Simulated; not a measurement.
# What other settings do to the phonons of BiB (model cell, started as rocksalt type)

Aim: a phonon run on BiB (model cell, started as rocksalt type) at the usual settings, then tests of other inputs against it.

Calculated with an electronic-structure code; DFT PBEsol, scalar-relativistic, plane waves, PAW.

The structure was built from a prototype and need not be the compound's stable phase.

### Step 1. The structure

It takes space group Fm-3m (No. 225, cubic). Conventional cell: a = 5.208 Å, b = 5.208 Å, c = 5.208 Å, α = 90.00°, β = 90.00°, γ = 90.00°. Nearest to B lie 6 Bi at 2.60 Å. Nearest to Bi lie 6 B at 2.60 Å. Farther neighbours are not listed.

### Step 2. Linear response at the zone centre

The cell comes from relaxations at this level that are not shown. The zone centre comes first: it holds the modes that light can see, as far as symmetry allows. No field response is asked, since the mesh shows no gap.

input.yaml

```yaml
crystal:
  lattice:
    - [0.0, 2.6039275238, 2.6039275238]
    - [2.6039275238, 0.0, 2.6039275238]
    - [2.6039275238, 2.6039275238, 0.0]
  atoms:
    - { symbol: B, position: [0.0, 0.0, 0.0] }
    - { symbol: Bi, position: [0.5, 0.5, 0.5] }
kpoints:
  mp_grid: { grid: [12, 12, 12] }
hamiltonian:
  xc: pbesol
scf:
  occupations: { method: methfessel_paxton, width: 0.15 }
output:
  eigenvalues: true
phonons:
  method: dfpt
```

Started as:

```sh
$ dft run input.yaml --threads 4 --pin off --max-ram 7168MiB --backend cpu --events-out ev --progress --plain --runs-dir out
```

Numbers of over 12 decimals in the logs are rounded to 6 here.

The log of the run:

```text
Engine: dft, aarch64-unknown-linux-gnu
Pseudopotentials: kind: paw
Pseudopotential: B, paw, valence charge 3, recommended cutoff 420 eV (normal), B.paw
Pseudopotential: Bi, paw, valence charge 15, recommended cutoff 420 eV (normal), Bi.paw
Functional definition: PBEsol
  exchange = pbesol_x
  correlation = pbesol_c
Crystal: 2 atoms, lattice volume = 35.312 Å³
Basis set: ecut = 420 eV, 701 PW (Γ), exchange–correlation on 50×50×50 points (8 copies of the dense FFT grid, shifted against one another)
Bands: 13, of which v1, the nominal top of the filled ones, is band 9 counted from 1 (8 counted from 0)
Symmetry: 48 space group operations
k-points: 163 of 1728 (irreducible under 8 space group operations, time reversal used)
Non-local potential: B, projectors of the file, l = 0: 2, l = 1: 2, l = 2: 1
Non-local potential: Bi, projectors of the file, l = 0: 2, l = 1: 2, l = 2: 2, l = 3: 2
PAW form: soft (Blöchl's): semilocal exchange-correlation on the pseudo side does not see the compensation charge
PAW frozen core: B, regenerated for the run's functional, and the local potential with it (the file was generated under x = pbe(κ = 0.804, μ = 0.219515), c = pbe(β = 0.066725))
PAW frozen core: Bi, regenerated for the run's functional, and the local potential with it (the file was generated under x = pbe(κ = 0.804, μ = 0.219515), c = pbe(β = 0.066725))
PAW one-centre angular grid: B, 110 points (default); XC on 64 Gauss nodes
PAW one-centre angular grid: Bi, 590 points (default); XC on 64 Gauss nodes
Initial density: superposition of atomic densities (neutral atoms: chi_scale 0, normalization atom), corrected by the library's trained network
Initial wavefunctions: pseudopotential atomic-orbital guess
Functional: x = pbesol(κ = 0.804, μ = 0.123457), c = pbesol(β = 0.046)
SCF iter   1: F=—  HF=-12392.378769 eV  |F-HF|=—  |Δ(HF+E_count)|=         —  Δρ=5.31e-3  dr2=1.61e-2  ethr=1.77e-3  ⟨swp⟩=5.1  Hψ=10381  notcnv=0
preconditioner: auto → Kerker (q_TF=auto, 2.438 Å⁻¹)  [metal: Δε(μ)=0.033 eV  Ē_g=19.650 eV  σ=0.150 eV  W_gap=0.18  n_scr=14 (ndim 8)  ℏωp=26.5 eV  f_vac=0.000  D(μ)=1.09/eV (n_scr^D=8)]
SCF iter   2: F=—  HF=-12392.374394 eV  |F-HF|=—  |Δ(HF+E_count)|=   4.37e-3  S|Δr|=    0.00e0  Δρ=2.65e-3  dr2=3.78e-3  ethr=8.95e-5  ⟨swp⟩=1.0  Hψ=3423  notcnv=0
SCF iter   3: F=—  HF=-12392.373343 eV  |F-HF|=—  |Δ(HF+E_count)|=   1.05e-3  S|Δr|=    0.00e0  Δρ=5.50e-4  dr2=1.07e-4  ethr=2.10e-5  ⟨swp⟩=2.5  Hψ=3082  notcnv=0
SCF iter   4: F=—  HF=-12392.373347 eV  |F-HF|=—  |Δ(HF+E_count)|=   3.13e-6  S|Δr|=    0.00e0  Δρ=2.43e-4  dr2=2.10e-5  ethr=5.96e-7  ⟨swp⟩=1.9  Hψ=2609  notcnv=0
SCF iter   5: F=—  HF=-12392.373349 eV  |F-HF|=—  |Δ(HF+E_count)|=   2.36e-6  S|Δr|=    0.00e0  Δρ=5.30e-5  dr2=9.89e-7  ethr=1.17e-7  ⟨swp⟩=1.0  Hψ=2109  notcnv=0
SCF iter   6: F=—  HF=-12392.373357 eV  |F-HF|=—  |Δ(HF+E_count)|=   8.44e-6  S|Δr|=    0.00e0  Δρ=7.12e-6  dr2=1.83e-8  ethr=5.49e-9  ⟨swp⟩=2.3  Hψ=3580  notcnv=0
SCF iter   7: F=—  HF=-12392.373357 eV  |F-HF|=—  |Δ(HF+E_count)|=  4.18e-10  S|Δr|=    0.00e0  Δρ=1.02e-6  dr2=2.66e-10  ethr=1.02e-10  ⟨swp⟩=2.3  Hψ=3592  notcnv=0
SCF iter   8: F=-12392.373357 eV  HF=-12392.373357 eV  |F-HF|=5.46e-12  |Δ(HF+E_count)|=  1.35e-10  S|Δr|=    0.00e0  Δρ=1.11e-7  dr2=2.20e-12  ethr=1.00e-12  ⟨swp⟩=5.4  Hψ=11352  notcnv=0
SCF 1 converged in 8 iterations: F = -12392.373357 eV  dr2 = 2.20e-12
  greatest PAW one-centre occupation: 0.988 electrons in one spin orbital (limit 2), on the Bi atom at site 1 (counted from 0), in its partial waves of l = 2
DFPT response loops at Γ: preconditioner auto → Kerker (q_TF=auto, 2.438 Å⁻¹) (partly filled bands, converged f_vac=0.000); β = 1.00, the filter's whole step (`scf.mixing.beta` (0.50) is not read by the response loops under this deck's `scf.mixing.preconditioner`; to damp them name `kerker` or `kerker_dos`, under which they read `scf.mixing.beta`, and type it under 1.00, their step now; both keys bind the ground state too); Broyden in place of MSR1
SCF converged after 8 iterations
Stability not checked: this state was not tested for a lower state beside it, because cold or Methfessel-Paxton smearing, or corrected tetrahedra, fill the levels in a way that the test cannot read (fill_not_monotonic; see scf.lower_state_search)
Free energy (F): -12392.373357 eV
Harris-Foulkes:  -12392.373357 eV  (|F-HF|=5.46e-12)
Internal energy: -12392.372841 eV  (E = F + TS)
E sigma→0 (E₀):  -12392.373228 eV
Entropy (-TS):   -0.000516 eV (-0.258 meV/atom)
Fermi energy:    12.499340 eV
--- Per-component energies (eV) ---
  E_band       = -48.112000
  E_kinetic    = 345.597958
  E_local      = -1359.710866  (includes V_loc(G=0)·N_el)
  E_nonlocal   = 576.536852
  E_hartree    = 430.551117
  E_xc         = -180.531584
  E_vxc        = -180.180927  (∫ρ·V_xc dr)
  E_paw        = -10586.112789  (= ΣΔE_a)
  E_vpaw       = -291.456784  (= ΣTr[D̂ρ^β])
  E_aug_tail   = -0.000461  (compensation charges beyond the density's cutoff)
  E_ewald      = -1618.807531
  E_core_change = 0.104463  (= ΣΔE_core)
  E_smearing   = -0.000516  (= −TS)
  E_closure    = 0.000000  (closes the sum)
  Σ components = -12392.373357   (vs F -12392.373357, Δ=0.00e0)
--- Band table (eV; the first three rows and the last of 163) ---
  k-point 0: bands = [... 5 lower, -1.9467, 12.3976, 12.3976, 12.3976, 12.9253, 19.2622, 19.2622, 19.2622]
  k-point 1: bands = [... 5 lower, -1.8355, 11.1134, 12.4227, 12.4227, 13.9005, 18.6430, 18.7823, 18.7823]
  k-point 2: bands = [... 5 lower, -1.5041, 9.4158, 12.5062, 12.5062, 14.6954, 17.6304, 17.7763, 17.7763]
  k-point 162: bands = [... 5 lower, 2.2363, 6.2206, 7.4425, 7.4425, 14.6526, 16.3780, 19.6484, 19.6484]
--- Phonons (Γ-DFPT): 2 representative perturbations + reference, on 163 of 1728 k-points (Σ response iterations 6) ---
  k mesh reduced under 8 symmetry operations, with k and −k counted as one. Each operation leaves every solved perturbation unchanged. A smaller set is not used because it would not reduce the number of displacements times k-points to solve
  ASR residual: 7.283e-5 → 0.000e0 eV/Å²; symmetrization residual: 4.583e-6 eV/Å²
  ASR residual per site (eV/Å²): 5.64e-5 7.28e-5
  Γ frequencies (cm⁻¹): 0.00 0.00 0.00 237.66 237.66 237.66
  non-analytic LO–TO correction: not included (Born effective charges unavailable; polar crystals: no LO–TO splitting at Γ)
```

The job ended after 6.5 s (4 threads of Arm Neoverse V1, shared host; peak memory 0.54 GiB; 23 s of CPU time).

In the SCF lines HF is the Harris–Foulkes energy and dr2 the Hartree energy of the density residual, in eV; the loop may stop once dr2 is under the threshold and the program's other checks hold. Hψ counts applications of the Hamiltonian.

Numbers from this step:

| Item | Value |
| --- | --- |
| volume per atom | 17.66 Å³ |
| gap on the k-mesh | 0 eV |
| sum-rule residual before enforcement | 7.28e-5 eV/Å² |
| point group | m-3m |
| highest optical mode at the zone centre (no LO-TO term) | 237.7 cm⁻¹ |
| lowest optical zone-centre mode | 237.7 cm⁻¹ |

Patterns of degenerate modes are one choice out of their space. Modes at Γ, with each element's share of the kinetic energy:

```csv
mode,frequency (cm⁻¹),symmetry,B %,Bi %
1,0.0,acoustic,5,95
2,0.0,acoustic,5,95
3,0.0,acoustic,5,95
4,237.7,T1u,95,5
5,237.7,T1u,95,5
6,237.7,T1u,95,5
```

Displacements in mode 6 (237.7 cm⁻¹), the largest set to 1:
```
B1   0.00  0.13  1.00
Bi2  0.00 -0.01 -0.05
```

Before it was imposed, the acoustic sum rule was missed by 7.3e-5 eV/Å². Small misses are needed for a sound result but don't prove that mesh and cutoff are converged. The lowest optical mode is real, 238 cm⁻¹.

### Step 3. The dispersion

Stability and thermal properties need the whole zone. Linear response on a 4×4×4 q mesh gives force constants as far as a supercell of that size would.

input.yaml: that of step 2 with these lines changed.

```diff
@@ -18 +18,8 @@
   method: dfpt
+  qmesh: [4, 4, 4]
+  temperatures: { t_max: 1000, t_step: 50 }
+  qpath:
+    path:
+      - [[0.0, 0.0, 0.0], [0.5, 0.0, 0.5], [0.625, 0.25, 0.625]]
+      - [[0.375, 0.375, 0.75], [0.0, 0.0, 0.0], [0.5, 0.5, 0.5], [0.5, 0.25, 0.75], [0.5, 0.0, 0.5]]
+    npoints: 10
```

The log of the run:

```text
[...]
Crystal: 2 atoms, lattice volume = 35.312 Å³
Basis set: ecut = 420 eV, 701 PW (Γ), exchange–correlation on 50×50×50 points (8 copies of the dense FFT grid, shifted against one another)
Bands: 13, of which v1, the nominal top of the filled ones, is band 9 counted from 1 (8 counted from 0)
Symmetry: 48 space group operations
k-points: 72 of 1728
[...]
SCF iter   1: F=—  HF=-12392.378844 eV  |F-HF|=—  |Δ(HF+E_count)|=         —  Δρ=5.31e-3  dr2=1.61e-2  ethr=1.77e-3  ⟨swp⟩=5.1  Hψ=4565  notcnv=0
[...]
SCF iter   8: F=-12392.373357 eV  HF=-12392.373357 eV  |F-HF|=7.28e-12  |Δ(HF+E_count)|=  1.15e-10  S|Δr|=    0.00e0  Δρ=1.18e-7  dr2=2.49e-12  ethr=1.00e-12  ⟨swp⟩=5.3  Hψ=5028  notcnv=0
SCF 1 converged in 8 iterations: F = -12392.373357 eV  dr2 = 2.49e-12
[...]
iter 1 solved again at ethr=2.23e-7 eV; its pass at ethr=3.10e-3 eV (dr2=4.01e-5 eV) is discarded
SCF iter   1: F=—  HF=-12392.373352 eV  |F-HF|=—  |Δ(HF+E_count)|=         —  Δρ=5.23e-7  dr2=6.67e-11  ethr=2.23e-7  ⟨swp⟩=3.2  Hψ=7561  notcnv=0
eigensolver tolerance schedule: the retry pair's looser diagonalisation over-reported the residual by 600245.69 of it (diagonalisation noise at an unbounded share of the residual, at the tolerance the schedule requests for it); recorded, not acted on — ethr = c·dr2/N_el stays at c = 1.0e-1
[...]
SCF iter   2: F=—  HF=-12392.373357 eV  |F-HF|=—  |Δ(HF+E_count)|=   5.10e-6  S|Δr|=    0.00e0  Δρ=2.21e-7  dr2=1.21e-11  ethr=1.00e-12  ⟨swp⟩=3.9  Hψ=2629  notcnv=0
SCF iter   3: F=-12392.373357 eV  HF=-12392.373357 eV  |F-HF|=3.64e-12  |Δ(HF+E_count)|=  4.91e-11  S|Δr|=    0.00e0  Δρ=1.49e-7  dr2=5.00e-12  ethr=1.00e-12  ⟨swp⟩=3.8  Hψ=2836  notcnv=0
SCF 2 converged in 3 iterations: F = -12392.373357 eV  dr2 = 5.00e-12
phonons: the bands overlap, so this run is a metal and interpolates without the dipole-dipole term. If the crystal is really an insulator or semiconductor, its LO-TO splitting is missing
NSCF: frozen V_eff on 72 k-points
[...]
DFPT response loops at q = (0, 0, 0) (fractional): preconditioner auto → Kerker (q_TF=auto, 2.438 Å⁻¹) (partly filled bands, converged f_vac=0.000); β = 1.00, the filter's whole step (`scf.mixing.beta` (0.50) is not read by the response loops under this deck's `scf.mixing.preconditioner`; to damp them name `kerker` or `kerker_dos`, under which they read `scf.mixing.beta`, and type it under 1.00, their step now; both keys bind the ground state too); Broyden in place of MSR1
[...]
SCF converged after 8 iterations
[...]
Free energy (F): -12392.373357 eV
[...]
Internal energy: -12392.372841 eV  (E = F + TS)
E sigma→0 (E₀):  -12392.373228 eV
Entropy (-TS):   -0.000516 eV (-0.258 meV/atom)
Fermi energy:    12.499339 eV
[...]
--- Band table (eV; the first three rows and the last of 72) ---
  k-point 0: bands = [... 5 lower, -1.9467, 12.3976, 12.3976, 12.3976, 12.9253, 19.2622, 19.2622, 19.2622]
  k-point 1: bands = [... 5 lower, -1.8355, 11.1134, 12.4227, 12.4227, 13.9005, 18.6430, 18.7823, 18.7823]
  k-point 2: bands = [... 5 lower, -1.5041, 9.4158, 12.5062, 12.5062, 14.6954, 17.6304, 17.7763, 17.7763]
  k-point 71: bands = [... 5 lower, 2.2363, 6.2206, 7.4425, 7.4425, 14.6526, 16.3780, 19.6484, 19.6484]
--- Phonons (Γ-DFPT): 2 representative perturbations + reference (Σ response iterations 6) ---
  ASR residual: 8.683e-5 → 0.000e0 eV/Å²; symmetrization residual: 2.416e-6 eV/Å²
  ASR residual per site (eV/Å²): 4.77e-5 8.68e-5
  Γ frequencies (cm⁻¹): 0.00 0.00 0.00 237.66 237.66 237.66
--- Phonons (arbitrary-q DFPT): 8 irreducible q on the 4×4×4 mesh ---
  q = [0.0000, 0.0000, 0.0000] (star 1, of the zone-centre solve; hermiticity 2.26e-6, symmetrization 4.20e-12): -0.00 0.00 0.00 237.66 237.66 237.66
  q = [0.0000, 0.0000, 0.2500] (star 8, 2 solved perturbations on 936 of 1728 k-point pairs; hermiticity 1.24e-6, symmetrization 1.42e-12): 41.24 41.24 71.22 191.39 191.39 230.80
[...]
q = [0.0000, 0.2500, 0.2500] (star 6, 4 solved perturbations in 1608 linear systems a pass and spin channel, the states on 510 of 1728 k-point pairs; hermiticity 5.82e-7, symmetrization 1.96e-13): 50.18 50.18 84.40 255.30 255.30 323.55
[...]
sum rule: each row above includes the acoustic sum rule's correction from the zone centre's row sums; it moved no ω² by more than (1.10 cm⁻¹)²
  mesh force constants: q→R imaginary residual 3.57e-18; ASR residual 8.683e-5 → 0.000e0 eV/Å²; symmetrization residual 9.992e-16 eV/Å²
  interpolated dispersion: 62 rows × 6 modes
  density of states and harmonic sums: on the 20×20×20 q-mesh, interpolated from the force constants of a 4×4×4 supercell (no non-analytic term)
  largest difference from the sums on the solved wave vectors: F 1.30e-2 eV, S 1.67e-5 and C_V 3.71e-6 eV/K
  zero-point energy: 0.066001 eV/cell   skipped modes (ω ≤ 0): 6, of them read as no rigid motion or as one in doubt: 3 (3.500e-3 modes/cell left out, lowest -7.60 cm⁻¹)   left out of the sums: 6.46e-4 of the cell's modes: C_V's classical limit lies that fraction below 3 k_B per atom; for a crystal, a wire or a layer, F and S can be off by more, and a phonons.interpolated_qmesh denser along its periods is the remedy for the sampling
```

Wall time 3.1 min (4 threads); peak memory 2.2 GiB.

This step gave:

| Property | Result |
| --- | --- |
| sum-rule residual before enforcement | 8.68e-5 eV/Å² |
| lowest frequency on the path | -7.367 cm⁻¹ |
| highest frequency on the path or at a solved wavevector | 365.1 cm⁻¹ |
| lowest mode on the q mesh (acoustic modes at Γ apart) | 41.24 cm⁻¹ |

Frequencies (cm⁻¹) solved at each irreducible wavevector; negative means imaginary. Frequencies by wavevector, by row:

```csv
q in reciprocal lattice units,star,mode 1,mode 2,mode 3,mode 4,mode 5,mode 6
0 0 0,1,0,0,0,237.7,237.7,237.7
0 0 0.25,8,41.2,41.2,71.2,191.4,191.4,230.8
0 0 -0.5,4,59.2,59.2,112.7,273.8,273.8,365.1
0 0.25 0.25,6,50.2,50.2,84.4,255.3,255.3,323.6
0 0.25 -0.5,24,66.6,83,106.7,254.5,297,329.8
0 0.25 -0.25,12,54.3,79.6,98.3,254.5,269.2,346.7
0 -0.5 -0.5,3,65.9,65.9,110.5,277.7,277.7,284.4
0.25 -0.5 -0.25,6,78,93.8,93.8,264.2,264.2,319.4
```

Symmetry leaves 8 wavevectors to solve. The lowest mode among them, the acoustic zeros apart, lies at q = (0, 0, 0.25) and is real, 41.2 cm⁻¹. Between them the interpolated path dips to 7i cm⁻¹.

### Step 4. Test: a larger cell

The change under test: a larger cell. A larger cell should soften most modes. Against the base run the input also has a 2×2×2 q mesh and a cap on SCF iterations.

input.yaml: that of step 3 with these lines changed.

```diff
@@ -2,5 +2,5 @@
   lattice:
-    - [0.0, 2.6039275238, 2.6039275238]
-    - [2.6039275238, 0.0, 2.6039275238]
-    - [2.6039275238, 2.6039275238, 0.0]
+    - [0.0, 2.7601631752, 2.7601631752]
+    - [2.7601631752, 0.0, 2.7601631752]
+    - [2.7601631752, 2.7601631752, 0.0]
   atoms:
@@ -14,2 +14,3 @@
   occupations: { method: methfessel_paxton, width: 0.15 }
+  max_iter: 70
 output:
@@ -18,3 +19,3 @@
   method: dfpt
-  qmesh: [4, 4, 4]
+  qmesh: [2, 2, 2]
   temperatures: { t_max: 1000, t_step: 50 }
```

The log of the run:

```text
[...]
Crystal: 2 atoms, lattice volume = 42.057 Å³
Basis set: ecut = 420 eV, 869 PW (Γ), exchange–correlation on 54×54×54 points (8 copies of the dense FFT grid, shifted against one another)
Bands: 13, of which v1, the nominal top of the filled ones, is band 9 counted from 1 (8 counted from 0)
Symmetry: 48 space group operations
k-points: 72 of 1728
[...]
SCF iter   1: F=—  HF=-12392.107307 eV  |F-HF|=—  |Δ(HF+E_count)|=         —  Δρ=3.87e-3  dr2=1.10e-2  ethr=1.77e-3  ⟨swp⟩=5.1  Hψ=4594  notcnv=0
[...]
SCF iter   8: F=-12392.103242 eV  HF=-12392.103242 eV  |F-HF|=0.00e0  |Δ(HF+E_count)|=  2.91e-11  S|Δr|=    0.00e0  Δρ=9.30e-8  dr2=2.97e-12  ethr=1.00e-12  ⟨swp⟩=6.6  Hψ=4265  notcnv=0
SCF 1 converged in 8 iterations: F = -12392.103242 eV  dr2 = 2.97e-12
[...]
SCF iter   4: F=-12392.103242 eV  HF=-12392.103242 eV  |F-HF|=3.64e-12  |Δ(HF+E_count)|=  7.28e-12  S|Δr|=    0.00e0  Δρ=2.91e-8  dr2=2.75e-13  ethr=1.00e-12  ⟨swp⟩=3.9  Hψ=2913  notcnv=0
SCF 2 converged in 4 iterations: F = -12392.103242 eV  dr2 = 2.75e-13
[...]
SCF converged after 8 iterations
[...]
Free energy (F): -12392.103242 eV
[...]
Internal energy: -12392.103559 eV  (E = F + TS)
E sigma→0 (E₀):  -12392.103322 eV
Entropy (-TS):   0.000317 eV (0.159 meV/atom)
Fermi energy:    9.732402 eV
[...]
--- Band table (eV; the first three rows and the last of 72) ---
  k-point 0: bands = [... 5 lower, -3.3550, 8.6576, 9.7959, 9.7959, 9.7959, 15.4470, 15.4470, 15.4470]
  k-point 1: bands = [... 5 lower, -3.2637, 7.8316, 9.8158, 9.8158, 10.3828, 15.0520, 15.0906, 15.0906]
  k-point 2: bands = [... 5 lower, -2.9936, 6.4901, 9.8833, 9.8833, 11.0359, 14.2706, 14.2872, 14.2872]
  k-point 71: bands = [... 5 lower, -0.3101, 3.9517, 5.6196, 5.6196, 11.6049, 12.7432, 16.4900, 16.4900]
[...]
ASR residual: 5.464e-5 → 0.000e0 eV/Å²; symmetrization residual: 1.808e-6 eV/Å²
  ASR residual per site (eV/Å²): 4.50e-5 5.46e-5
  Γ frequencies (cm⁻¹): 0.00 0.00 0.00 121.15 121.15 121.15
--- Phonons (arbitrary-q DFPT): 3 irreducible q on the 2×2×2 mesh ---
[...]
interpolated dispersion: 62 rows × 6 modes
[...]
```

Wall time 36 s (4 threads); peak memory 0.94 GiB.

The run finished. A setting was moved off its sound value on purpose, so it serves as a test and not as the result.

The fault put into the input: a cell 6 % too long on each side.

(Part 1 of 2 ends here.)

[Logs are printed without paths, hosts, clocks, repeated set-up lines and the standing remarks that a program may print on its own settings, such as how far it seeks lower states.]

[Hosts, paths, dates, database ids (printed as entryN), source tags and the programs' standing remarks are cut or masked in the printed files.]
